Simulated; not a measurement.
## Ba3PbO (model cell, started as antiperovskite), mode at q = (-0.5, -0.5, -0.5) of 14.1i cm⁻¹, pattern of space group no. 74: energy from the parent against largest atomic shift, fitted and tested on a withheld row

System: Ba3PbO (model cell, started as antiperovskite), mode at q = (-0.5, -0.5, -0.5) of 14.1i cm⁻¹, pattern of space group no. 74, 2 Pb, 2 O and 6 Ba in the cell. Cell as run: a = 7.656, b = 7.656, c = 7.656 Å, angles 90.0, 60.0, 60.0°, 10 atoms. From the study “Ba3PbO (model cell, started as antiperovskite): a soft mode frozen in”.

Method: DFT PBEsol, scalar-relativistic, plane waves, PAW; PAW set soft_1. Settings shared by all rows: cutoff 420 eV, 8×8×8 k-mesh, Methfessel-Paxton occupations, smearing width 0.2 eV. How so shallow a well moves with the k mesh was not tested. Each path keeps the symmetry of its pattern, so a lower phase may lie along a pattern not tried. Spin-orbit coupling is left out, which can matter for the heavy elements here. The starting cell was built on a prototype and not taken from a measurement, so the phase need not exist.

Results; the value marked ? is withheld:

```
largest atomic shift (Å)  energy from the parent (meV/atom)
                       0                              0.000
                    0.04                             -0.033
                    0.08                             -0.121
                    0.14                             -0.288
                    0.22                             -0.285
                    0.32                                  ?
                    0.45                              7.544
```

Q: Fit the rows given and predict the energy from the parent at largest atomic shift = 0.32 Å.

**Law.** Measured from the parent, where it is zero, the energy is expanded in even powers of the amplitude, as for a mode whose two signs are alike. In symbols, E = c2 u² + c4 u⁴ + c6 u⁶, with energy from the parent in meV/atom.

**Fit.** Least squares on 5 rows gives c2 = -20.8501, c4 = 316.121 and c6 = -144.128.

```
largest atomic shift (Å)  computed      fit  computed − fit
                    0.04    -0.033  -0.0326         -0.0004
                    0.08    -0.121  -0.1205         -0.0005
                    0.14    -0.288  -0.2883          0.0003
                    0.22    -0.285  -0.2850          0.0000
                    0.45     7.544   7.5440          0.0000
```

The quadratic term is negative, so the parent is unstable along this mode; the fit's minimum lies at u = 0.184 Å, 0.349 meV/atom down.

**Prediction.** At largest atomic shift = 0.32 Å the law predicts 1.0250 meV/atom. The computed value is 0.996 meV/atom, 0.0290 below the prediction. The row lies between fitted rows, so this is an interpolation. The miss is 90 times the rms residual of the fit, 0.0003.

Measured cost of this study's runs, whether or not they are used above (PBEsol, Ba3PbO, cutoff 420 eV), all on 8 threads of Arm Neoverse V1, shared host:

| run | atoms | k-mesh | q-mesh | runs | wall time |
| --- | --- | --- | --- | --- | --- |
| SCF | 5 | 4×4×4 | – | 1 | 1.1 s |
| cell relaxation | 5 | 6×6×6 | – | 1 | 9 s |
| cell relaxation | 5 | 8×8×8 | – | 2 | 4.1 to 5.5 s each |
| DFPT phonons | 5 | 8×8×8 | – | 1 | 53 s |
| DFPT phonons | 5 | 8×8×8 | 2×2×2 | 1 | 4 min |
| SCF | 10 | 8×8×8 | – | 22 | 7.5 to 29 s each |
| cell relaxation | 10 | 8×8×8 | – | 3 | 35 s to 1.7 min each |
| DFPT phonons | 10 | 8×8×8 | – | 1 | 39 min |
| cell relaxation | 10 | 6×6×6 | – | 1 | 17 s |
| DFPT phonons | 10 | 6×6×6 | – | 1 | 7.2 min |

[Logs are printed without paths, hosts, clocks, repeated set-up lines and the standing remarks that a program may print on its own settings, such as how far it seeks lower states.]

[Hosts, paths, dates, database ids (printed as entryN), source tags and the programs' standing remarks are cut or masked in the printed files.]
